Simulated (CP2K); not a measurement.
## Inner-shell spectrum of sulfur hexafluoride

Where do the core excitations of sulfur hexafluoride lie (S L₂,₃ edge), and which settings decide that?

Main program and level: CP2K 2026.2; linear-response TDDFT with core-valence separation, all-electron GAPW.

**1. The starting structure**

Bond lengths: F1–S2 1.580 Å, S2–F3 1.580 Å, S2–F4 1.580 Å, S2–F5 1.580 Å, S2–F6 1.580 Å, S2–F7 1.580 Å. Angles: F1–S2–F3 180.0°, F1–S2–F4 90.0°, F1–S2–F5 90.0°, F1–S2–F6 90.0°, F1–S2–F7 90.0°, F3–S2–F4 90.0°, F3–S2–F5 90.0°, F3–S2–F6 90.0°, F3–S2–F7 90.0°, F4–S2–F5 180.0°, F4–S2–F6 90.0°, F4–S2–F7 90.0°, F5–S2–F6 90.0°, F5–S2–F7 90.0°.

**2. Geometry**

The start structure is a rough guess, built from the bonding pattern.

File run.inp:

```
&GLOBAL
  PROJECT mol
  RUN_TYPE GEO_OPT
  PRINT_LEVEL LOW
  PREFERRED_DIAG_LIBRARY SCALAPACK
&END GLOBAL
&MOTION
  &GEO_OPT
    OPTIMIZER BFGS
    MAX_ITER 60
    MAX_FORCE 6.0E-4
    MAX_DR 6.0E-3
    RMS_DR 3.0E-3
  &END GEO_OPT
&END MOTION
&FORCE_EVAL
  &DFT
    BASIS_SET_FILE_NAME BASIS_MOLOPT_UZH
    POTENTIAL_FILE_NAME POTENTIAL_UZH
    CHARGE 0
    &MGRID
      CUTOFF 320
      REL_CUTOFF 40
    &END MGRID
    &SCF
      EPS_SCF 1.0E-6
      MAX_SCF 60
    &END SCF
    &XC
      &XC_FUNCTIONAL PBE
      &END XC_FUNCTIONAL
    &END XC
  &END DFT
  &SUBSYS
    &CELL
      ABC 11 11 11
      PERIODIC XYZ
    &END CELL
    &TOPOLOGY
      &CENTER_COORDINATES
      &END CENTER_COORDINATES
    &END TOPOLOGY
    &COORD
      F     1.580000    0.000000    0.000000
      S     0.000000    0.000000    0.000000
      F    -1.580000    0.000000    0.000000
      F     0.000000    1.580000    0.000000
      F     0.000000   -1.580000    0.000000
      F     0.000000    0.000000    1.580000
      F     0.000000    0.000000   -1.580000
    &END COORD
    &KIND F
      BASIS_SET TZV2P-MOLOPT-PBE-GTH-q7
      POTENTIAL GTH-PBE-q7
    &END KIND
    &KIND S
      BASIS_SET TZV2P-MOLOPT-PBE-GTH-q6
      POTENTIAL GTH-PBE-q6
    &END KIND
  &END SUBSYS
&END FORCE_EVAL
```

The run is started by

```console
$ OMP_NUM_THREADS=2 cp2k.psmp -i run.inp -o run.out
```

Numbers of over 12 decimals in the logs are rounded to 6 here.

Log:

```text
 [... set-up and first SCF ...]
    11 DIIS/Diag.  0.17E-05    1.1     0.00000084      -155.6393229509 -1.89E-10
  *** SCF run converged in    11 steps ***
  Electronic density on regular grids:        -47.9999851802        0.0000148198
  Core density on regular grids:               47.9999999988       -0.0000000012
  Total charge density on r-space grids:        0.0000148186
  Total charge density g-space grids:           0.0000148186
  Overlap energy of the core charge distribution:               2.09715e-08
[...]
Total charge density on r-space grids:        0.0000120070
  Total charge density g-space grids:           0.0000120070
  Overlap energy of the core charge distribution:               1.63247e-08
  Self energy of the core charge distribution:               -410.292610
  Core Hamiltonian energy:                                    114.547784
  Hartree energy:                                             170.532149
  Exchange-correlation energy:                                -30.426883
  Total energy:                                              -155.639559
 ENERGY| Total FORCE_EVAL ( QS ) energy [hartree]           -155.639559
```

Elapsed: 53 s, on 2 threads of Arm Neoverse N1, shared host; peak memory 0.73 GiB; 89 s of CPU time.

The optimisation converged. Bond lengths (Å): F1–S2 1.589, S2–F3 1.589, S2–F4 1.589, S2–F5 1.589, S2–F6 1.589, S2–F7 1.589.

**3. S L₂,₃ edge, PBEh(45%), aug-cc-pVDZ**

One atom of each bonding pattern is excited: S2 (bonded to 6 F).

File run.inp:

```
&GLOBAL
  PROJECT mol
  RUN_TYPE ENERGY
  PRINT_LEVEL LOW
  PREFERRED_DIAG_LIBRARY SCALAPACK
&END GLOBAL
&FORCE_EVAL
  &DFT
    BASIS_SET_FILE_NAME EMSL_BASIS_SETS
    POTENTIAL_FILE_NAME POTENTIAL
    AUTO_BASIS RI_XAS MEDIUM
    CHARGE 0
    &MGRID
      CUTOFF 300
      REL_CUTOFF 50
      NGRIDS 5
    &END MGRID
    &QS
      METHOD GAPW
    &END QS
    &POISSON
      PERIODIC NONE
      PSOLVER WAVELET
    &END POISSON
    &SCF
      SCF_GUESS ATOMIC
      EPS_SCF 1.0E-07
      MAX_SCF 60
    &END SCF
    &RELATIVISTIC
      METHOD ZORA
      ZORA_TYPE MP
      TRANSFORMATION ATOM
    &END RELATIVISTIC
    &XC
      &XC_FUNCTIONAL
        &HYB_GGA_XC_PBEH
          _BETA 0.45
        &END HYB_GGA_XC_PBEH
      &END XC_FUNCTIONAL
      &HF
        FRACTION 0.45
        &MEMORY
          MAX_MEMORY 3600
        &END MEMORY
      &END HF
    &END XC
    &XAS_TDP
      &DONOR_STATES
        DEFINE_EXCITED BY_INDEX
        ATOM_LIST 2
        STATE_TYPES 2p
        N_SEARCH 11
        LOCALIZE
      &END DONOR_STATES
      TAMM_DANCOFF T
      N_EXCITED 16
      EXCITATIONS RCS_SINGLET
      EXCITATIONS RCS_TRIPLET
      SOC
      GRID S 150 200
      &KERNEL
        RI_REGION 3
        &XC_FUNCTIONAL
          &HYB_GGA_XC_PBEH
            _BETA 0.45
          &END HYB_GGA_XC_PBEH
        &END XC_FUNCTIONAL
        &EXACT_EXCHANGE
          FRACTION 0.45
        &END EXACT_EXCHANGE
      &END KERNEL
    &END XAS_TDP
    &LOCALIZE
    &END LOCALIZE
  &END DFT
  &SUBSYS
    &CELL
      ABC 12 12 12
      PERIODIC NONE
    &END CELL
    &TOPOLOGY
      &CENTER_COORDINATES
      &END CENTER_COORDINATES
    &END TOPOLOGY
    &COORD
      F     1.589398    0.000000    0.000000
      S    -0.000000   -0.000000   -0.000000
      F    -1.589398   -0.000000   -0.000000
      F     0.000000    1.589398    0.000000
      F    -0.000000   -1.589398   -0.000000
      F     0.000000    0.000000    1.589398
      F    -0.000000   -0.000000   -1.589398
    &END COORD
    &KIND F
      BASIS_SET aug-cc-pVDZ
      POTENTIAL ALL
    &END KIND
    &KIND S
      BASIS_SET aug-cc-pVDZ
      POTENTIAL ALL
    &END KIND
  &END SUBSYS
&END FORCE_EVAL
```

Log:

```text
[banner, memory and clock lines left out]
 [... set-up lines ...]
 [... banner ...]
 TOTAL NUMBERS AND MAXIMUM NUMBERS
  Total number of            - Atomic kinds:                                   2
                             - Atoms:                                          7
                             - Shell sets:                                    56
                             - Shells:                                        65
                             - Primitive Cartesian functions:                126
                             - Cartesian basis functions:                    179
                             - Spherical basis functions:                    165
  Maximum angular momentum of the orbital basis functions:                     2
 SCF PARAMETERS         Density guess:                                    ATOMIC
                        max_scf:                                              60
                        max_scf_history:                                       0
                        max_diis:                                              4
                        eps_scf:                                        1.00E-07
                        eps_scf_history:                                0.00E+00
                        eps_diis:                                       1.00E-01
                        eps_eigval:                                     1.00E-05
                        level_shift [a.u.]:                             0.000000
                        Mixing method:                           DIRECT_P_MIXING
                        No outer SCF
 Extrapolation method: initial_guess
 Number of electrons:                                                         70
 Number of occupied orbitals:                                                 35
 Number of molecular orbitals:                                                35
 Number of orbital functions:                                                165
 Number of independent orbital functions:                                    165
 SCF WAVEFUNCTION OPTIMIZATION
  Step     Update method      Time    Convergence         Total energy    Change
     1 P_Mix/Diag. 0.40E+00   16.4     0.47334084     -1000.3892369976 -1.00E+03
     2 P_Mix/Diag. 0.40E+00    3.2     0.24016895      -999.6222255559  7.67E-01
     3 P_Mix/Diag. 0.40E+00    3.2     0.15258155      -999.2308340397  3.91E-01
     4 P_Mix/Diag. 0.40E+00    3.1     0.09777995      -999.0282832108  2.03E-01
     5 DIIS/Diag.  0.63E-02    3.1     0.06860285      -998.9189377986  1.09E-01
     6 DIIS/Diag.  0.29E-02    3.1     0.00313693      -998.7730415596  1.46E-01
     7 DIIS/Diag.  0.66E-02    3.1     0.00519423      -998.7729284776  1.13E-04
     8 DIIS/Diag.  0.35E-03    3.1     0.00021839      -998.7730708349 -1.42E-04
     9 DIIS/Diag.  0.45E-04    3.1     0.00002125      -998.7730712473 -4.12E-07
    10 DIIS/Diag.  0.20E-04    3.1     0.00000833      -998.7730712497 -2.42E-09
    11 DIIS/Diag.  0.65E-05    3.1     0.00000300      -998.7730712503 -5.26E-10
    12 DIIS/Diag.  0.91E-06    3.1     0.00000065      -998.7730712503 -4.13E-11
    13 DIIS/Diag.  0.88E-07    3.1     0.00000008      -998.7730712503 -2.16E-12
  *** SCF run converged in    13 steps ***
  Electronic density on regular grids:        -44.6701594623       25.3298405377
  Core density on regular grids:               70.0000000000        0.0000000000
  Hard and soft densities (Lebedev):         -118.3963174039      -93.0664886590
  Total Rho_soft + Rho1_hard - Rho1_soft      -69.9999882072
  Total charge density (r-space):               0.0000117928
  Total Rho_soft + Rho0_soft (g-space):         0.0000111019
  Overlap energy of the core charge distribution:               6.44243e-08
  Self energy of the core charge distribution:               -799.323830
  Core Hamiltonian energy:                                   -258.506259
  Hartree energy:                                             102.994316
  Exchange-correlation energy:                                -15.275836
  Hartree-Fock Exchange energy:                               -38.448377
  GAPW| Exc from hard and soft atomic rho1:                   -34.212095
  GAPW| local Eh = 1 center integrals:                         43.999010
  Total energy:                                              -998.773071
  !===========================================================================!
  !                              XAS TDP                                      !
  !    Starting TDDFPT driven X-rays absorption spectroscopy calculations     !
  !===========================================================================!
  # Create and initialize the XAS_TDP environment
 LOCALIZE| The spread relative to a set of orbitals is computed
 LOCALIZE| Orbitals to be localized: Those with index between          1 and       11
 LOCALIZE| Spread defined by the Berry phase operator
 LOCALIZE| Optimal unitary transformation generated by Jacobi algorithm
  XAS_TDP| Reference calculation: Restricted Closed-Shell Kohn-Sham
  XAS_TDP| Tamm-Dancoff Approximation (TDA): On
  XAS_TDP| Transition Dipole Representation: VELOCITY
  XAS_TDP| EPS_PGF_XAS: 1.0E-05 (= EPS_PGF_ORB)
  XAS_TDP| EPS_FILTER: 1.0E-10
  XAS_TDP| Radial Grid(s) Info: Kind,  na,  nr
                                   S, 150, 200
  XAS_TDP| RI Region's Radius:  3.00 Ang
  XAS_TDP| XC Kernel Functional(s) used for the kernel:
 [... set-up lines ...]
  XAS_TDP| Exact Exchange Kernel: Yes
  EXACT_EXCHANGE| Scale: 0.450
  EXACT_EXCHANGE| Potential : Coulomb
  EXACT_EXCHANGE| EPS_SCREENING: 1.0E-08
  XAS_TDP| Overlap matrix occupation:  1.00
  # Localizing core orbitals for better identification
    Spread Functional     sum_in -w_i ln(|z_in|^2)    sum_in w_i(1-|z_in|^2)
                          sum_in w_i(1-|z_in|^2)/n
    Initial Spread (Berry) :                57.9046263041       47.5523720815
                                             4.3229429165
    Localization by iterative Jacobi rotation
    Localization  for spin   1 converged in   1049 iterations
    Spread Functional     sum_in -w_i ln(|z_in|^2)    sum_in w_i(1-|z_in|^2)
                          sum_in w_i(1-|z_in|^2)/n
    Total Spread (Berry) :                   1.0540412802        1.0518959381
                                             0.0956269035
  # Diagonalize localized MOs wrt the KS matrix in the subspace of each excited
    atom for better donor state identification.
  # Assign the relevant subset of the   11  lowest energy MOs to excited atoms
                    Associated    Associated        Distance to   MO spread (Ang^2)
  Spin  MO index    atom index     atom kind    MO center (Ang)   -w_i ln(|z_ij|^2)
     1         1             2             S          3.917E-14           3.559E-03
     1         8             2             S          4.557E-11           7.597E-02
     1         9             2             S          1.507E-11           6.784E-02
     1        10             2             S          3.257E-11           6.784E-02
     1        11             2             S          2.316E-11           6.784E-02
  # Integrating the xc kernel on the atomic grids ...
      Excited atom, natoms in RI_REGION:
                 2                    7
  # Computing the RI 3-center Coulomb integrals ...
  # Computing the RI 3-center Exchange integrals for batch    1(/   1) of 1 atoms of kind: S
  # Start of calculations for donor state of type 2p for atom   2 of kind S
    The following localized MO(s) have been associated with the donor state(s)
    based on the overlap with the components of a minimal STO basis:
                                             Spin   MO index     overlap(sum)
                                                1          9          1.12166
                                                1         10          1.11589
                                                1         11          1.00678
    The next best overlap for spin 1 is 0.00000 for MO with index    8
    Mulliken population analysis retricted to the associated MO(s) yields:
                                                  Spin  MO index     charge
                                                     1         9      1.000
                                                     1        10      1.000
                                                     1        11      1.000
    Calculations done:
    First singlet XAS excitation energy (eV):                171.807779
    First triplet XAS excitation energy (eV):                171.125876
    First SOC XAS excitation energy (eV):                    170.742083
  !===========================================================================!
  !     End of TDDFPT driven X-rays absorption spectroscopy calculations      !
  !===========================================================================!
 ENERGY| Total FORCE_EVAL ( QS ) energy [hartree]           -998.773071
```

It took 68 s on 2 threads; peak memory 1.6 GiB; 2 min of CPU time.

165 basis functions. The leading line of an atom is its first one with 35 % of the strongest within 2.5 eV of its lowest line over the strength cut. The first lines with a strength over 0.0003, states within 0.01 eV together:

| atom | energy (eV) | states | strength, one atom |
| --- | --- | --- | --- |
| S2 (bonded to 6 F) | 171.10 | 3 | 0.0257 |
|  | 172.22 | 3 | 0.0438 |
|  | 178.26 | 8 | 0.0011 |
|  | 179.41 | 4 | 0.0006 |
|  | 181.20 | 16 | 0.0005 |
|  | 181.62 | 16 | 0.0013 |
|  | 181.64 | 8 | 0.0013 |

Broadened with Gaussians of full width 0.5 eV, alike atoms added (oscillator strength per eV; rows of zeros left out):

| E (eV) | sum |
| --- | --- |
| 170.50 | 0.001 |
| 170.75 | 0.013 |
| 171.00 | 0.044 |
| 171.25 | 0.037 |
| 171.50 | 0.008 |
| 171.75 | 0.007 |
| 172.00 | 0.047 |
| 172.25 | 0.082 |
| 172.50 | 0.035 |
| 172.75 | 0.004 |
| 178.00 | 0.001 |
| 178.25 | 0.002 |
| 178.50 | 0.001 |
| 179.25 | 0.001 |
| 179.50 | 0.001 |
| 181.00 | 0.001 |
| 181.25 | 0.002 |
| 181.50 | 0.004 |
| 181.75 | 0.004 |
| 182.00 | 0.001 |
| 182.25 | 0.001 |
| 182.50 | 0.001 |
| 182.75 | 0.003 |
| 183.00 | 0.002 |

**4. GW2X correction, S L₂,₃ edge**

Changed: GW2X switched on. The orbitals of the earlier run with this functional and basis are copied in, so most of the SCF is skipped.

run.inp, as its differences from that of step 3:

```diff
@@ -25,3 +25,3 @@
     &SCF
-      SCF_GUESS ATOMIC
+      SCF_GUESS RESTART
       EPS_SCF 1.0E-07
@@ -72,2 +72,4 @@
       &END KERNEL
+      &GW2X
+      &END GW2X
     &END XAS_TDP
```

Log:

```text
 [... SCF ...]
 Total energy:                                              -998.773071
 [...]
  # Start of calculations for donor state of type 2p for atom   2 of kind S
    The following localized MO(s) have been associated with the donor state(s)
    based on the overlap with the components of a minimal STO basis:
                                             Spin   MO index     overlap(sum)
                                                1          9          1.39502
                                                1         10          1.38728
                                                1         11          1.00793
    The next best overlap for spin 1 is 0.00000 for MO with index    8
    Mulliken population analysis retricted to the associated MO(s) yields:
                                                  Spin  MO index     charge
                                                     1         9      1.000
                                                     1        10      1.000
                                                     1        11      1.000
    - GW2X correction for donor MO with spin  1 and MO index    9:
                             iteration                convergence (eV)
                                     1                        9.408972
                                     2                        0.047829
                                     3                        0.339388
                                     4                        0.222265
[...]
Final GW2X shift for this donor MO (eV):   3.205594
    - GW2X correction for donor MO with spin  1 and MO index   10:
                             iteration                convergence (eV)
[...]
Final GW2X shift for this donor MO (eV):   3.205594
    - GW2X correction for donor MO with spin  1 and MO index   11:
                             iteration                convergence (eV)
[...]
4                        0.222265
                                     5                       -0.001128
      Final GW2X shift for this donor MO (eV):   3.205594
    Calculations done:
    First singlet XAS excitation energy (eV):                175.013376
    First triplet XAS excitation energy (eV):                174.331473
    First SOC XAS excitation energy (eV):                    173.947664
    Ionization potentials for XPS (GW2X + SOC):              183.293924
                                                             182.139608
                                                             182.139608
  !===========================================================================!
  !     End of TDDFPT driven X-rays absorption spectroscopy calculations      !
  !===========================================================================!
 ENERGY| Total FORCE_EVAL ( QS ) energy [hartree]           -996.277601
```

The job ended after 34 s (2 threads; peak memory 1.6 GiB; 59 s of CPU time).

The closing ENERGY line (-996.278 Ha) differs from the SCF total energy (-998.773 Ha); it is printed after the GW2X step and isn't used here.

The lowest line over the strength cut lies at 174.30 eV, against 171.10 eV (PBEh(45%), aug-cc-pVDZ).

Core ionisation energies at this level: S2 182.14/182.14/183.29 eV; the 2p½ level lies 1.15 eV above the 2p3/2 pair.

**5. Another basis, S L₂,₃ edge**

Changed: basis from aug-cc-pVDZ to 6-311G**.

run.inp, as its differences from that of step 3:

```diff
@@ -95,3 +95,3 @@
     &KIND F
-      BASIS_SET aug-cc-pVDZ
+      BASIS_SET 6-311G**
       POTENTIAL ALL
@@ -99,3 +99,3 @@
     &KIND S
-      BASIS_SET aug-cc-pVDZ
+      BASIS_SET 6-311G**
       POTENTIAL ALL
```

Log:

```text
 [... SCF ...]
 Total energy:                                              -998.908365
 [...]
  # Start of calculations for donor state of type 2p for atom   2 of kind S
    The following localized MO(s) have been associated with the donor state(s)
    based on the overlap with the components of a minimal STO basis:
                                             Spin   MO index     overlap(sum)
                                                1          9          1.62117
[...]
1        11      1.000
    Calculations done:
    First singlet XAS excitation energy (eV):                170.485838
    First triplet XAS excitation energy (eV):                169.715142
    First SOC XAS excitation energy (eV):                    169.326485
  !===========================================================================!
  !     End of TDDFPT driven X-rays absorption spectroscopy calculations      !
  !===========================================================================!
 ENERGY| Total FORCE_EVAL ( QS ) energy [hartree]           -998.908365
```

It took 52 s on 2 threads; peak memory 1.2 GiB.

The lowest line over the strength cut lies at 169.71 eV, against 171.10 eV (PBEh(45%), aug-cc-pVDZ).

| atom | energy (eV) | states | strength, one atom |
| --- | --- | --- | --- |
| S2 (bonded to 6 F) | 169.71 | 3 | 0.0260 |
|  | 170.88 | 3 | 0.0511 |
|  | 184.44 | 3 | 0.0072 |
|  | 185.15 | 3 | 0.0041 |

**6. The S L₂,₃ edge level by level**

| level | exact exchange (%) | S2 (eV) |
| --- | --- | --- |
| PBEh(45%) | 45 | 171.1 |
| PBEh(45%) + GW2X | 45 | 174.3 |

First maxima of the broadened partial spectra.

**7. What came out**

- S L₂,₃ edge, leading lines, PBEh(45%) + GW2X: S2 174.30 eV

What this shows: Lines are vertical, at one geometry, with no vibrational structure. GW2X ionisation energies and lines can be off by 1 to 2 eV either way, and a good line position may hide errors that cancel. Rydberg lines, and the discretised continuum above threshold, depend on the basis and the box.

[Banner, clock and machine lines of the logs are left out without a mark of their own.]

[Logs are printed without paths, hosts, clocks, repeated set-up lines and the standing remarks that a program may print on its own settings, such as how far it seeks lower states.]

[Hosts, paths, dates, database ids (printed as entryN), source tags and the programs' standing remarks are cut or masked in the printed files.]
